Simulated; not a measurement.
**Fe wire along [111], 3 atoms a period: bands by functional and under strain**

What gap, if any, does the Fe wire along [111], 3 atoms a period have, and how does it change with the functional and under strain?

Calculated with an electronic-structure code; DFT PBE, plane waves, PAW; relaxation of a wire's period, in the first sound run; inputs show where later runs differ.

This is a report of a sequence of runs, with most program output left out.

### 1. The structure

The cell holds 3 atoms: 3 Fe. Its edges and angles: a = 8.801 Å, b = 9.111 Å, c = 2.451 Å, α = 90.0°, β = 90.0°, γ = 90.0°. Vacuum lies along a and b. The structure's axis is c.

### 2. Relaxing the period

Band widths follow the bond lengths, so the wire is relaxed first. The atoms and the third cell vector are free; the box across stays fixed as vacuum. Moments are seeded so that a magnetic state can form if it lies lower. A Fermi-Dirac smearing is set since the result may be a metal. The pressure printed is a third of the stress's trace over the whole box, vacuum included; only the stress along the axis is relaxed.

Contents of input.yaml:

```yaml
crystal:
  lattice:
    - [8.801, 0.0, 0.0]
    - [0.0, 9.111, 0.0]
    - [0.0, 0.0, 2.4508518927]
  atoms:
    - { symbol: Fe, position: [0.386319736, 0.373175283, 0.0], spin: 2.4 }
    - { symbol: Fe, position: [0.386319736, 0.626790179, 0.333333333], spin: 2.4 }
    - { symbol: Fe, position: [0.613693011, 0.499982731, 0.666666667], spin: 2.4 }
magnetization:
  spin_polarized: true
kpoints:
  mp_grid: { grid: [1, 1, 33] }
scf:
  occupations: { method: fermi_dirac, width: 0.05 }
hamiltonian:
  xc: pbe
relax:
  cell: { fix: [a, b, alpha, beta, gamma] }
  max_steps: 60
```

The run is started by

```
dft run input.yaml --threads 4 --pin off --max-ram 16384MiB --backend cpu --events-out ev --progress --plain --runs-dir out
```

Elapsed: 32 s, on 4 threads of Arm Neoverse V2, shared host; peak memory 0.56 GiB.

The steps of the relaxation:

```csv
step,energy less that of the first step (eV),largest force component (eV/Å),pressure (GPa),volume (Å³)
1,0.0000,1.2687,-1.82,196.52
2,-0.1670,0.5750,-0.67,195.12
3,-0.1936,0.2636,0.45,195.32
4,-0.1987,0.0126,0.06,195.58
5,-0.1988,0.0008,0.07,195.58
6*,-0.1986,0.0007,0.07,195.58
```

Relaxation steps marked * repeat the geometry before them on a plane-wave basis chosen anew for their cell, so energy and pressure can jump there.

The run keeps the 2 symmetry operations that it works with, so distortions that break them were not tested.

```csv
cell as run,before,after,change
c (Å),2.451,2.439,-0.5 %
```

The atoms that moved most (Å, along periodic axes as changes of fractional coordinates times the final cell, across vacuum about the mean position):

```csv
atom,dx,dy,dz,length
Fe3,-0.092,0.000,0.000,0.092
Fe2,0.046,-0.079,0.000,0.092
Fe1,0.046,0.079,0.000,0.092
```

Final coordinates:

```xyz
3
Lattice="8.8010 0.0000 0.0000 0.0000 9.1110 0.0000 0.0000 0.0000 2.4391" Properties=species:S:1:pos:R:3
Fe    3.4459    3.4795   -0.0002
Fe    3.4459    5.6312    0.8132
Fe    5.3093    4.5553    1.6261
```

This step gave:

| Item | Value |
| --- | --- |
| energy at zero smearing | -13436.0952 eV |
| total moment | 9.258 μB |
| absolute moment | 9.517 μB |
| cell length along the wire | 2.439 Å |

Site moment by atom:

```csv
atom,site moment (μB)
Fe1,2.77
Fe2,2.77
Fe3,2.77
```

The cell's length comes to 2.439 Å with an absolute moment of 9.52 μB a cell.

### 3. Bands of the perfect wire

This step: DFT PBE, plane waves, PAW; channels and complex bands of a perfect wire.

At the relaxed period the Bloch states of the perfect wire are found at each energy: those that move forward count the open channels, and those that decay describe how a disturbance dies away inside the wire itself. An energy step of 0.035 eV is under the 0.039 eV that the program asks for its thermal average at 300 K.

Contents of input.yaml:

```yaml
crystal:
  lattice:
    - [8.801, 0.0, 0.0]
    - [0.0, 9.111, 0.0]
    - [0.0, 0.0, 2.4391342168]
  atoms:
    - { symbol: Fe, position: [0.39153364, 0.381897594, 0.999931312], spin: 2.77 }
    - { symbol: Fe, position: [0.39153364, 0.618067868, 0.333402021], spin: 2.77 }
    - { symbol: Fe, position: [0.603265204, 0.499982731, 0.666666667], spin: 2.77 }
magnetization:
  spin_polarized: true
kpoints:
  mp_grid: { grid: [1, 1, 33] }
  band_path: { path: ["Γ", Z], npoints: 50 }
scf:
  occupations: { method: fermi_dirac, width: 0.05 }
hamiltonian:
  xc: pbe
output:
  transmission:
    e_range: [-2, 2]
    de: 0.035
    kmesh: [1, 1]
    reduced_basis: true
    leads: [[0, 0]]
  dos: { e_range: [-5, 4] }
  write_potential: true
  write_density: true
  volumetric_format: npy
  elf: true
```

Elapsed: 3 min, on 4 threads; peak memory 1.4 GiB; 11 min of CPU time.

This step gave:

* channels at the energy nearest the Fermi level, spin up: 3
* channels at the energy nearest the Fermi level, spin down: 5
* conductance of the lead as this run defines it: 3.902 G₀
* band gap: 0 eV

Open channels of the lead against energy, zero at the Fermi level:

```csv
energy (eV),spin up,spin down
-2.00,4,3
-1.90,5,3
-1.79,5,1
-1.69,5,1
-1.58,6,1
-1.48,6,1
-1.37,5,3
-1.23,5,3
-1.12,3,4
-1.02,3,4
-0.92,5,4
-0.81,4,4
-0.70,4,2
-0.60,3,3
-0.49,3,3
-0.39,3,5
-0.28,3,3
-0.18,3,3
-0.07,3,3
-0.01,3,5
0.07,3,5
0.17,3,5
0.28,3,5
0.38,3,7
0.48,3,7
0.59,3,7
0.69,3,6
0.80,4,6
0.91,4,4
1.01,4,5
1.11,4,5
1.22,4,5
1.36,4,5
1.47,4,6
1.57,5,8
1.68,5,6
1.78,5,6
1.89,6,4
1.99,6,4
```

Spin up; the slowest values at each energy, most degenerate partners merged, listed up to 1.5 1/Å. Im kz of the slowest decaying states against energy, zero at the Fermi level:

```csv
energy (eV),decay 1 (Å⁻¹),decay 2 (Å⁻¹),decay 3 (Å⁻¹),decay 4 (Å⁻¹)
-2.000,0.185,0.250,0.280,0.283
-1.790,0.163,0.168,0.215,0.259
-1.615,0.0961,0.222,0.850,0.873
-1.405,0.265,0.591,0.946,0.948
-1.195,0.150,0.182,0.288,0.798
-0.985,0.139,0.276,0.527,0.867
-0.810,0.0685,0.215,0.368,0.728
-0.600,0.113,0.168,0.289,0.445
-0.390,0.202,0.252,0.325,0.331
-0.215,0.213,0.323,0.343,0.351
-0.005,0.212,0.353,0.365,0.390
0.205,0.197,0.353,0.369,0.446
0.415,0.167,0.344,0.366,0.494
0.590,0.123,0.329,0.358,0.531
0.800,0.303,0.342,0.571,0.730
1.010,0.265,0.318,0.608,0.759
1.185,0.221,0.292,0.636,0.776
1.395,0.140,0.249,0.668,0.747
1.605,0.188,0.697,0.718,0.830
1.815,0.0748,0.688,0.724,0.831
```

Spin down; the slowest values at each energy, most degenerate partners merged, listed up to 1.5 1/Å. Im kz of the slowest decaying states against energy, zero at the Fermi level:

```csv
energy (eV),decay 1 (Å⁻¹),decay 2 (Å⁻¹),decay 3 (Å⁻¹),decay 4 (Å⁻¹)
-2.000,0.544,0.568,0.643,0.685
-1.790,0.0941,0.443,0.535,0.558
-1.615,0.151,0.323,0.401,0.505
-1.405,0.144,0.320,0.438,0.547
-1.195,0.261,0.329,0.488,0.548
-0.985,0.357,0.359,0.387,0.429
-0.810,0.267,0.325,0.423,0.504
-0.600,0.0366,0.272,0.511,0.539
-0.390,0.220,0.517,0.568,0.591
-0.215,0.158,0.158,0.490,0.593
-0.005,0.190,0.442,0.582,0.586
0.205,0.155,0.379,0.521,0.558
0.415,0.323,0.507,0.523,0.552
0.590,0.282,0.486,0.499,0.510
0.800,0.208,0.349,0.371,0.483
1.010,0.0287,0.109,0.273,0.479
1.185,0.169,0.179,0.275,0.419
1.395,0.119,0.137,0.234,0.263
1.605,0.0204,0.327,0.682,0.737
1.815,0.0813,0.349,0.378,0.437
```

Electronic bands along the path, in eV, zero at the Fermi level:

```csv
point,up 27,up 28,up 29,up 30,down 19,down 20,down 21,down 22
Γ,-1.36,-0.95,-0.94,-0.84,-0.67,0.18,0.19,0.65
halfway,-1.57,-1.10,0.43,0.45,-0.44,-0.41,-0.01,0.33
Z,-0.65,1.93,1.93,4.14,0.60,0.67,0.67,1.02
```

Spin density in the cb plane at fractional x = 0.392, with atoms of Fe within 0.2 Å of it.

Ten even steps from '_' (0.0 e/Å³) to '@' (6.2 e/Å³), each cell a mean:
```
__________________________
__________________________
__________________________
__________________________
__________________________
__________________________
__________________________
____....::....____________
____::++%%##==..__________
____::==####--..__________
________......____________
__________________________
__________________________
==--..________________..--
@@##--..____________..--##
==--::________________..--
__________________________
__________________________
__________________________
__________________________
__________________________
__________________________
__________________________
__________________________
```
Columns run along c (2.4 Å), rows up along b (9.1 Å). Atoms in or near the plane, at fractional coordinates: Fe at (0.00, 0.38), Fe at (0.33, 0.62).

ELF in the cb plane at fractional x = 0.392, with atoms of Fe within 0.2 Å of it. It is the smooth field of the valence electrons, not physical close to the nuclei.

Values, 24 rows by 13 columns, each cell a mean:
```
0.00 0.00 0.00 0.00 0.00 0.00 0.00 0.00 0.00 0.00 0.00 0.00 0.00
0.02 0.02 0.02 0.02 0.02 0.02 0.02 0.02 0.02 0.03 0.03 0.02 0.02
0.10 0.09 0.09 0.09 0.09 0.10 0.10 0.11 0.12 0.12 0.12 0.11 0.11
0.19 0.17 0.16 0.16 0.16 0.17 0.18 0.20 0.21 0.22 0.23 0.23 0.21
0.26 0.22 0.19 0.18 0.19 0.20 0.22 0.24 0.28 0.31 0.33 0.32 0.30
0.26 0.20 0.17 0.16 0.17 0.18 0.19 0.22 0.25 0.31 0.36 0.38 0.33
0.20 0.15 0.15 0.19 0.22 0.24 0.22 0.19 0.19 0.24 0.33 0.36 0.30
0.18 0.23 0.34 0.45 0.53 0.53 0.45 0.32 0.21 0.18 0.26 0.32 0.23
0.24 0.39 0.57 0.73 0.82 0.80 0.69 0.50 0.32 0.20 0.23 0.28 0.21
0.21 0.34 0.53 0.70 0.79 0.77 0.65 0.47 0.30 0.19 0.23 0.28 0.20
0.20 0.21 0.30 0.40 0.44 0.41 0.32 0.22 0.17 0.19 0.30 0.35 0.27
0.28 0.26 0.26 0.25 0.24 0.22 0.20 0.21 0.26 0.31 0.32 0.30 0.29
0.28 0.29 0.26 0.23 0.24 0.30 0.36 0.36 0.28 0.19 0.16 0.18 0.23
0.65 0.60 0.48 0.31 0.20 0.19 0.29 0.29 0.19 0.20 0.31 0.46 0.59
0.86 0.81 0.66 0.46 0.28 0.19 0.25 0.25 0.19 0.28 0.46 0.66 0.81
0.70 0.64 0.52 0.37 0.24 0.20 0.28 0.27 0.18 0.23 0.36 0.53 0.66
0.36 0.31 0.24 0.18 0.16 0.23 0.33 0.32 0.23 0.18 0.21 0.28 0.35
0.17 0.15 0.15 0.16 0.21 0.29 0.36 0.37 0.31 0.24 0.20 0.18 0.18
0.18 0.18 0.18 0.20 0.25 0.30 0.35 0.36 0.33 0.29 0.25 0.22 0.20
0.19 0.18 0.18 0.19 0.22 0.25 0.27 0.28 0.28 0.26 0.24 0.22 0.20
0.13 0.12 0.12 0.13 0.14 0.15 0.16 0.17 0.17 0.17 0.16 0.15 0.14
0.05 0.05 0.05 0.05 0.05 0.06 0.06 0.06 0.06 0.06 0.06 0.06 0.05
0.01 0.01 0.00 0.00 0.01 0.01 0.01 0.01 0.01 0.01 0.01 0.01 0.01
0.00 0.00 0.00 0.00 0.00 0.00 0.00 0.00 0.00 0.00 0.00 0.00 0.00
```
Columns run along c (2.4 Å), rows up along b (9.1 Å). Atoms in or near the plane, at fractional coordinates: Fe at (0.00, 0.38), Fe at (0.33, 0.62).

Valence density in the cb plane at fractional x = 0.392, with atoms of Fe within 0.2 Å of it. It is the smooth field of the valence electrons, not physical close to the nuclei.

Values in e/Å³, 24 rows by 13 columns, each cell a mean:
```
 0  0  0  0  0  0  0  0  0  0  0  0  0
 0  0  0  0  0  0  0  0  0  0  0  0  0
 0  0  0  0  0  0  0  0  0  0  0  0  0
 0  0  0  0  0  0  0  0  0  0  0  0  0
 0  0  0  0  0  0  0  0  0  0  0  0  0
 0  0  0  0  0  0  0  0  0  0  0  0  0
 0  0  0  1  1  1  0  0  0  0  0  0  0
 0  1  2  5  7  7  4  2  1  0  0  0  0
 1  3  8 18 26 24 14  6  2  1  0  0  0
 1  3  7 16 23 21 13  5  2  1  0  0  0
 0  1  2  3  5  4  3  1  1  0  0  0  0
 0  0  1  1  1  1  0  0  0  0  0  0  0
 2  1  1  1  0  0  0  0  0  0  0  1  1
13 10  6  2  1  0  0  0  0  1  2  6 10
31 24 12  5  1  1  0  0  1  1  5 13 24
16 13  7  3  1  0  0  0  0  1  3  7 13
 2  2  1  1  0  0  0  0  0  0  1  1  2
 0  0  0  0  0  0  0  0  0  0  0  0  0
 0  0  0  0  0  0  0  0  0  0  0  0  0
 0  0  0  0  0  0  0  0  0  0  0  0  0
 0  0  0  0  0  0  0  0  0  0  0  0  0
 0  0  0  0  0  0  0  0  0  0  0  0  0
 0  0  0  0  0  0  0  0  0  0  0  0  0
 0  0  0  0  0  0  0  0  0  0  0  0  0
```
Columns run along c (2.4 Å), rows up along b (9.1 Å). Atoms in or near the plane, at fractional coordinates: Fe at (0.00, 0.38), Fe at (0.33, 0.62).

By hand: the program gives 3.7699 × 10^14 S/m² over the cell's cross-section of 80.19 Å² = 8.019 × 10^-19 m², so one cell conducts 3.023 × 10^-4 S. Divided by G0 = 2e²/h = 7.748 × 10^-5 S this is 3.90 G0, a resistance of 3.31 kΩ.

At the computed energy nearest the Fermi level there are 3 spin-up and 5 spin-down channels, and the thermal average gives 3.90 G₀.

### 4. Another level of theory, level LDA, cutoff 420 eV

This step: DFT LDA, plane waves, PAW; bands of a perfect wire at the PBE geometry.

The atoms stay at the PBE geometry and the functional changes. At fixed atoms LDA and the gradient-corrected functionals usually give like bands; this run checks that. Against the first PBE run of this kind, the mesh along the wire has 25 points against 33.

input.yaml, the sections that differ from step 3:

```yaml
kpoints:
  mp_grid: { grid: [1, 1, 25] }
  band_path: { path: ["Γ", Z], npoints: 50 }
hamiltonian:
  xc: lda
# crystal, magnetization, scf: as in step 3
# output: removed
```

Run time: 13 s. Hardware: 4 threads; peak memory 0.62 GiB.

This step gave:

```yaml
energy_at_zero_smearing: -13252.9944 eV
total_moment: 9.028 μB
absolute_moment: 9.162 μB
```

Electronic bands along the path, in eV, zero at the Fermi level:

```csv
point,up 27,up 28,up 29,up 30,down 19,down 20,down 21,down 22
Γ,-1.17,-0.77,-0.77,-0.64,-0.62,0.19,0.19,0.53
halfway,-1.37,-0.92,0.61,0.62,-0.44,-0.36,-0.06,0.21
Z,-0.49,2.03,2.03,4.25,0.47,0.57,0.57,0.95
```

Site moment by atom:

```csv
atom,site moment (μB)
Fe1,2.70
Fe2,2.70
Fe3,2.70
```

Bands cross the Fermi level, as under PBE at the relaxed period, with an absolute moment of 9.16 μB a cell.

### 5. Levels at the same atoms, level PBEsol, cutoff 420 eV

This step: DFT PBEsol, plane waves, PAW; bands of a perfect wire at the PBE geometry.

Changes to input.yaml since step 4:

```diff
@@ -17,2 +17,2 @@
 hamiltonian:
-  xc: lda
+  xc: pbesol
```

The job ended after 12 s (4 threads; peak memory 0.62 GiB).

Electronic bands along the path, in eV, zero at the Fermi level:

```csv
point,up 27,up 28,up 29,up 30,down 19,down 20,down 21,down 22
Γ,-1.36,-0.94,-0.93,-0.82,-0.63,0.21,0.22,0.69
halfway,-1.56,-1.09,0.43,0.44,-0.41,-0.40,0.00,0.32
Z,-0.64,1.89,1.89,4.10,0.59,0.65,0.65,1.03
```

Bands cross the Fermi level, as under PBE at the relaxed period, with an absolute moment of 9.55 μB a cell.

Between step 4 and this run (PBEsol PBE) the value for the absolute moment moves from 9.16 μB to 9.55 μB (+4 %).

### 6. Levels at the same atoms, level r2SCAN, cutoff 500 eV

This step: DFT r2SCAN, plane waves, PAW; bands of a perfect wire at the PBE geometry.

The atoms stay at the PBE geometry and the functional changes. r2SCAN also reads the kinetic-energy density; it often gives larger moments and wider gaps than PBE, at a higher cost. Against the first PBE run of this kind, the cutoff is 500 eV against 420 and the mesh along the wire has 25 points against 33.

Changes to input.yaml since step 5:

```diff
@@ -17,2 +17,2 @@
 hamiltonian:
-  xc: pbesol
+  xc: r2scan
```

Elapsed: 34 s, on 4 threads; peak memory 1 GiB; 2.2 min of CPU time.

Bands cross the Fermi level, as under PBE at the relaxed period, with an absolute moment of 10.40 μB a cell.

Between step 4 and this run (r2SCAN PBE and cutoff 500 eV) the value for the absolute moment moves from 9.16 μB to 10.4 μB (+14 %).

### 7. Another level of theory, level PBE, no spin, cutoff 420 eV

This step: DFT PBE, plane waves, PAW; bands of a perfect wire at the PBE geometry.

The same atoms without spin show what the magnetic order does to the bands. Against the first PBE run of this kind, the mesh along the wire has 25 points against 33.

input.yaml, the sections that differ from step 6:

```yaml
crystal:
  lattice:
    - [8.801, 0.0, 0.0]
    - [0.0, 9.111, 0.0]
    - [0.0, 0.0, 2.4391342168]
  atoms:
    - { symbol: Fe, position: [0.39153364, 0.381897594, 0.999931312] }
    - { symbol: Fe, position: [0.39153364, 0.618067868, 0.333402021] }
    - { symbol: Fe, position: [0.603265204, 0.499982731, 0.666666667] }
hamiltonian:
  xc: pbe
# kpoints, scf: as in step 6
# magnetization: removed
```

Run time: 4.4 s. Hardware: 4 threads; peak memory 0.47 GiB; 17 s of CPU time.

Bands cross the Fermi level, as under PBE at the relaxed period.

### 8. Strain along the wire, period over the relaxed period 0.97, k-mesh 1×1×26

This step: DFT PBE, plane waves, PAW; relaxation at a fixed period.

The period is set to 0.97 times the relaxed one and the atoms relax within it: strain changes bond lengths and angles, which shifts the bands against each other. Against the first PBE run of this kind, the mesh along the wire has 26 points against 33.

The cell differs from the one that the last finished run ended in (c 2.439 → 2.366 Å).

Contents of input.yaml:

```yaml
crystal:
  lattice:
    - [8.801, 0.0, 0.0]
    - [0.0, 9.111, 0.0]
    - [0.0, 0.0, 2.3659601903]
  atoms:
    - { symbol: Fe, position: [0.39153364, 0.381897594, 0.999931312], spin: 2.77 }
    - { symbol: Fe, position: [0.39153364, 0.618067868, 0.333402021], spin: 2.77 }
    - { symbol: Fe, position: [0.603265204, 0.499982731, 0.666666667], spin: 2.77 }
magnetization:
  spin_polarized: true
kpoints:
  mp_grid: { grid: [1, 1, 26] }
  band_path: { path: ["Γ", Z], npoints: 50 }
scf:
  occupations: { method: fermi_dirac, width: 0.05 }
hamiltonian:
  xc: pbe
relax:
  max_steps: 40
  f_tol: 0.02
output:
  stress: true
```

Elapsed: 22 s, on 4 threads; peak memory 0.63 GiB; 85 s of CPU time.

(Continued in part 2 of 2.)

[Logs are printed without paths, hosts, clocks, repeated set-up lines and the standing remarks that a program may print on its own settings, such as how far it seeks lower states.]

[Hosts, paths, dates, database ids (printed as entryN), source tags and the programs' standing remarks are cut or masked in the printed files.]
